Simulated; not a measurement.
# How much does B in Cu(111), 2x2 scatter?, part 3 of 3

Aim: the resistance that B in Cu(111), 2x2 adds to the host.

unnamed code; plane-wave DFT, PBE, PAW files; ballistic transport by layer matching (Landauer), zero bias; PAW set soft_1 (the session's first sound run).

So far, resistivity per at.% scaled from this dense plane, with the factor 3/4 for isotropic scattering (µΩ cm): step 3 (resistance at ideal sites) 2.93.

### Step 5. Transmission after relaxation, relaxed yes

The transmission is solved again on the relaxed atoms.

This step: plane-wave DFT, PBE, PAW files; ballistic transport by layer matching (Landauer), zero bias; PAW set soft_1.

File input.yaml:

```yaml
crystal:
  lattice:
    - [5.1123254594, 0.0, 0.0]
    - [-2.5561627297, 4.4274037203, 0.0]
    - [-1.2780813649, 0.73790062, 22.9580794202]
  atoms:
    - { symbol: Cu, position: [0.0075757576, 0.9924242424, 0.0454545455] }
    - { symbol: Cu, position: [0.0075757576, 0.4924242424, 0.0454545455] }
    - { symbol: Cu, position: [0.5075757576, 0.9924242424, 0.0454545455] }
    - { symbol: Cu, position: [0.5075757576, 0.4924242424, 0.0454545455] }
    - { symbol: Cu, position: [0.1893939394, 0.3106060606, 0.1363636364] }
    - { symbol: Cu, position: [0.1893939394, 0.8106060606, 0.1363636364] }
    - { symbol: Cu, position: [0.6893939394, 0.3106060606, 0.1363636364] }
    - { symbol: Cu, position: [0.6893939394, 0.8106060606, 0.1363636364] }
    - { symbol: Cu, position: [0.3712121212, 0.1287878788, 0.2272727273] }
    - { symbol: Cu, position: [0.3712121212, 0.6287878788, 0.2272727273] }
    - { symbol: Cu, position: [0.8712121212, 0.1287878788, 0.2272727273] }
    - { symbol: Cu, position: [0.8712121212, 0.6287878788, 0.2272727273] }
    - { symbol: Cu, position: [0.0529779211, 0.9475172373, 0.3157492536] }
    - { symbol: Cu, position: [0.052888524, 0.447111476, 0.3157434454] }
    - { symbol: Cu, position: [0.5528312613, 0.9471687387, 0.3160047198] }
    - { symbol: Cu, position: [0.5524827627, 0.4470220789, 0.3157492536] }
    - { symbol: Cu, position: [0.2341979779, 0.2658020221, 0.4041561191] }
    - { symbol: Cu, position: [0.2315825787, 0.7641835342, 0.4046172766] }
    - { symbol: Cu, position: [0.7358164658, 0.2684174213, 0.4046172766] }
    - { symbol: Cu, position: [0.7359329249, 0.7640670751, 0.4045553679] }
    - { symbol: Cu, position: [0.422381543, 0.077618457, 0.4925354047] }
    - { symbol: Cu, position: [0.4229283236, 0.5974808251, 0.4925187358] }
    - { symbol: Cu, position: [0.9025191749, 0.0770716764, 0.4925187358] }
    - { symbol: Cu, position: [0.917288168, 0.582711832, 0.4994031646] }
    - { symbol: Cu, position: [0.0919782279, 0.8875771434, 0.5961225643] }
    - { symbol: Cu, position: [0.0925543825, 0.4074456175, 0.5960909041] }
    - { symbol: Cu, position: [0.5976269821, 0.9023730179, 0.58925632] }
    - { symbol: Cu, position: [0.6124228566, 0.4080217721, 0.5961225643] }
    - { symbol: Cu, position: [0.2807098276, 0.2192901724, 0.6844577803] }
    - { symbol: Cu, position: [0.283204591, 0.7208211034, 0.6840185386] }
    - { symbol: Cu, position: [0.7791788966, 0.216795409, 0.6840185386] }
    - { symbol: Cu, position: [0.7790553272, 0.7209446728, 0.6840817016] }
    - { symbol: B, position: [0.2574875659, 0.2425124341, 0.5443200537] }
    - { symbol: Cu, position: [0.4621212121, 0.0378787879, 0.7727272727] }
    - { symbol: Cu, position: [0.4621212121, 0.5378787879, 0.7727272727] }
    - { symbol: Cu, position: [0.9621212121, 0.0378787879, 0.7727272727] }
    - { symbol: Cu, position: [0.9621212121, 0.5378787879, 0.7727272727] }
    - { symbol: Cu, position: [0.1439393939, 0.8560606061, 0.8636363636] }
    - { symbol: Cu, position: [0.1439393939, 0.3560606061, 0.8636363636] }
    - { symbol: Cu, position: [0.6439393939, 0.8560606061, 0.8636363636] }
    - { symbol: Cu, position: [0.6439393939, 0.3560606061, 0.8636363636] }
    - { symbol: Cu, position: [0.3257575758, 0.1742424242, 0.9545454545] }
    - { symbol: Cu, position: [0.3257575758, 0.6742424242, 0.9545454545] }
    - { symbol: Cu, position: [0.8257575758, 0.1742424242, 0.9545454545] }
    - { symbol: Cu, position: [0.8257575758, 0.6742424242, 0.9545454545] }
kpoints:
  mp_grid: { grid: [5, 5, 1] }
hamiltonian:
  xc: pbe
  pseudopotentials: { kind: paw, paw: { folder: soft_1 } }
scf:
  occupations: { method: fermi_dirac, width: 0.1 }
output:
  transmission:
    leads: [[0, 4]]
    kmesh: [10, 10]
    e_range: [-0.05, 0.05]
    de: 0.05
  write_potential: true
  write_density: true
  volumetric_format: npy
```

Command:

```sh
> dft run input.yaml --threads 4 --pin off --max-ram 15360MiB --backend cpu --events-out ev --progress --plain --runs-dir out
```

Numbers of over 12 decimals in the logs are rounded to 6 here.

What it wrote:

```text
[...]
Crystal: 45 atoms, lattice volume = 519.641 Å³
Basis set: ecut = 420 eV, 10219 PW (Γ)
Bands: 504, of which v1, the nominal top of the filled ones, is band 420 counted from 1 (419 counted from 0)
Symmetry: 2 space group operations
[...]
k-points: 9 of 25 (time reversal used)
[...]
SCF iter   1: F=—  HF=-291707.227505 eV  |F-HF|=—  |Δ(HF+E_count)|=         —  Δρ=2.80e-1  dr2=2.91e2  ethr=3.10e-3  ⟨swp⟩=4.8  Hψ=13385  notcnv=0  defer=21
[...]
SCF iter  17: F=-291662.404032 eV  HF=-291662.404032 eV  |F-HF|=1.80e-8  |Δ(HF+E_count)|=   2.27e-9  Δρ=1.46e-6  dr2=1.68e-8  ethr=1.19e-11  ⟨swp⟩=7.4  Hψ=16121  notcnv=0
SCF 1 converged in 17 iterations: F = -291662.404032 eV  dr2 = 1.68e-8
[...]
transmission: 114 of 1085 steps passed
transmission: 219 of 1085 steps passed
[...]
transmission: 1085 of 1085 steps passed
SCF converged after 17 iterations
Free energy (F): -291662.404032 eV
[...]
Internal energy: -291661.913888 eV  (E = F + TS)
E sigma→0 (E₀):  -291662.158960 eV
Entropy (-TS):   -0.490144 eV (-10.892 meV/atom)
Fermi energy:    16.553467 eV
[...]
--- Band table (eV; the first three rows and the last of 9) ---
  k-point 0: bands = [... 416 lower, 16.4746, 16.5099, 16.6619, 16.8718, 16.9706, 17.0646, 17.1865, 17.2244, ... 80 higher]
  k-point 1: bands = [... 416 lower, 16.2027, 16.3113, 16.3604, 16.3937, 16.4618, 16.5747, 16.6885, 16.8505, ... 80 higher]
  k-point 2: bands = [... 416 lower, 16.2971, 16.3653, 16.3979, 16.5091, 16.6688, 16.7563, 16.8240, 16.9534, ... 80 higher]
  k-point 8: bands = [... 416 lower, 16.2812, 16.3374, 16.3394, 16.4959, 16.5381, 16.6374, 16.6828, 17.2205, ... 80 higher]
--- Transmission ---
  basis      : 199 plane waves across, 35 finite elements along
  points     : 31, standing for a mesh of 10 x 10
[...]
channels       : 3.210000e0 a spin
[...]
junction   : crystal 0 to crystal 0, 0.70 to 21.57 Å
    transmission   : 2.552196e0 a spin
[...]
```

Elapsed: 7 min, on 4 threads of Arm Neoverse V1, shared host; peak memory 5.3 GiB; 26 min of CPU time.

Numbers from this step:

```
free energy                                    : -291662.4040 eV
transmission per spin nearest the Fermi level  : 2.552
open channels per spin nearest the Fermi level : 3.21
step of the lead's potential                   : 3.2 meV
```

Per spin. Table of transmission, zone mean by energy, zero at the Fermi level:

| energy (eV) | transmission, zone mean |
| --- | --- |
| -0.0500 | 2.51 |
| 0.0000 | 2.55 |
| 0.0500 | 2.57 |

Transmission over k1 and k2. At 0.0000 eV from the Fermi level.

Values, 10 rows by 10 columns:
```
2.31 3.27 2.37 2.50 2.36 3.27 2.31 2.67 2.71 2.67
2.64 2.37 3.19 2.36 2.35 3.19 2.37 2.60 2.71 2.71
2.64 2.50 2.36 2.91 1.99 2.92 2.35 2.50 2.60 2.67
2.30 2.36 2.35 1.99 2.06 2.06 1.99 2.35 2.37 2.31
3.29 3.27 3.19 2.92 2.06 1.58 2.06 2.92 3.19 3.27
2.30 2.31 2.37 2.35 1.99 2.06 2.06 1.99 2.35 2.36
2.64 2.67 2.60 2.50 2.35 2.92 1.99 2.91 2.36 2.50
2.64 2.71 2.71 2.60 2.37 3.19 2.35 2.36 3.19 2.37
2.31 2.67 2.71 2.67 2.31 3.27 2.36 2.50 2.37 3.27
3.29 2.31 2.64 2.64 2.30 3.29 2.30 2.64 2.64 2.31
```
Columns: k1 (b1) from -0.5 to 0.4; rows upwards: k2 (b2) from -0.5 to 0.4.

Over the solved energies the transmission per spin lies between 2.51 and 2.57, out of 3.21 channels of the lead on average (up to 3.21).

### Step 6. Resistance after relaxation

This step: plane-wave DFT, PBE, PAW files; ballistic transport by layer matching (Landauer), zero bias; area resistance of the defect plane and resistivity an atomic per cent; PAW set soft_1.

Numbers from this step:

| Item | Value |
| --- | --- |
| area resistance | 0.2394 fΩ m² |
| T over the leads' mean channel count | 0.7917 |
| resistivity per at.% scaled from this dense plane, with the factor 3/4 for isotropic scattering | 3.441 µΩ cm |

Averaged over the energies near the Fermi level, 79.2 % of the channels pass, which makes 0.239 fΩ m², against 0.204 on ideal sites.

### Step 7. Summary of results

```
share of channels that pass, rigid                                : 0.820
area resistance, rigid                                            : 0.204 fΩ m²
resistivity per at.% from the area resistance, times 3/4, rigid   : 2.93 µΩ cm
share of channels that pass, relaxed                              : 0.792
area resistance, relaxed                                          : 0.239 fΩ m²
resistivity per at.% from the area resistance, times 3/4, relaxed : 3.44 µΩ cm
```

**Reading.** The plane of defects adds 0.24 fΩ m². Scaled to one atomic per cent that is 4.6 µΩ cm as it stands and 3.4 with the factor 3/4 for isotropic scattering on a spherical Fermi surface; with the reflection in place of the resistance taken as linear in the density it would be 2.7. These are rough estimates of the dilute value, not bounds. One B in each 2x2 cell reflects 21 % of the lead's channels. The relaxed cell differs by 17 % in resistance; between the two runs the lead's own channel count goes from 3.15 to 3.21, so sampling may have a part in it. The defects form a dense periodic sheet that scatters coherently, unlike a dilute random alloy. T and N are means over the solved energies nearest the Fermi level.

[Logs are printed without paths, hosts, clocks, repeated set-up lines and the standing remarks that a program may print on its own settings, such as how far it seeks lower states.]

[Hosts, paths, dates, database ids (printed as entryN), source tags and the programs' standing remarks are cut or masked in the printed files.]
